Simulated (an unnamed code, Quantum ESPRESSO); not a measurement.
# BaHfO3(001), BaO on both faces: the 4πα/A, ions held at a withheld member of a series

**Set-up.** Quantum ESPRESSO 7.5, PBE, GBRV ultrasoft. Free-standing symmetric slabs with 16 Å of vacuum in the starting cell; all atoms relax without a field to tight forces. A sawtooth field of 0.1 V/Å with dipole correction is then applied with the ions held (f1) and with the ions free (r1). Fixed occupations. The slabs take the lattice constants of the bulk relaxed by the same program. The series steps the number of cells.

```
number of cells  4πα/A, ions held (Å)
        1 cells                 6.015
        2 cells                 9.125
        3 cells                12.401
        5 cells                18.982
```

One more run was made and is withheld. What is the 4πα/A, ions held at 4 cells?

**Worked estimate.** The rows at 3 cells and 5 cells give a slope of (18.982 − (12.401))/(5 − (3)) = 3.29, so a straight line gives 15.691 Å. A parabola through these and the row at 2 cells gives 15.687 Å.

**The withheld run.** 15.702 Å. The line misses by −0.011 and the parabola by −0.015 Å. Both misses are under 5 % of the step from the nearer row.

**Limits.** Surface layers answer otherwise than the interior, so permittivities come from the slope against thickness; semilocal gaps overscreen; 1×1 cells forbid distortions that need a larger cell.

Measured cost of this study's runs, whether or not they are used above (PBE, 7 to 27 atoms), all on 8 MPI ranks of Arm Neoverse V2, shared host:

| program | run | k-mesh | cutoff | runs | wall time |
| --- | --- | --- | --- | --- | --- |
| Quantum ESPRESSO's pw.x | relaxation of atoms | 4×4×1 | 40 Ry | 10 | 79 s to 31 min each |
| Quantum ESPRESSO's pw.x | SCF | 4×4×1 | 40 Ry | 10 | 14 s to 8.2 min each |
| Quantum ESPRESSO's pp.x | post-processing | – | – | 15 | 1.2 to 1.4 s each |

Each time is that of one step. Some steps read the files of earlier runs, which need not all be listed here.

[Logs are printed without paths, hosts, clocks, repeated set-up lines and the standing remarks that a program may print on its own settings, such as how far it seeks lower states.]
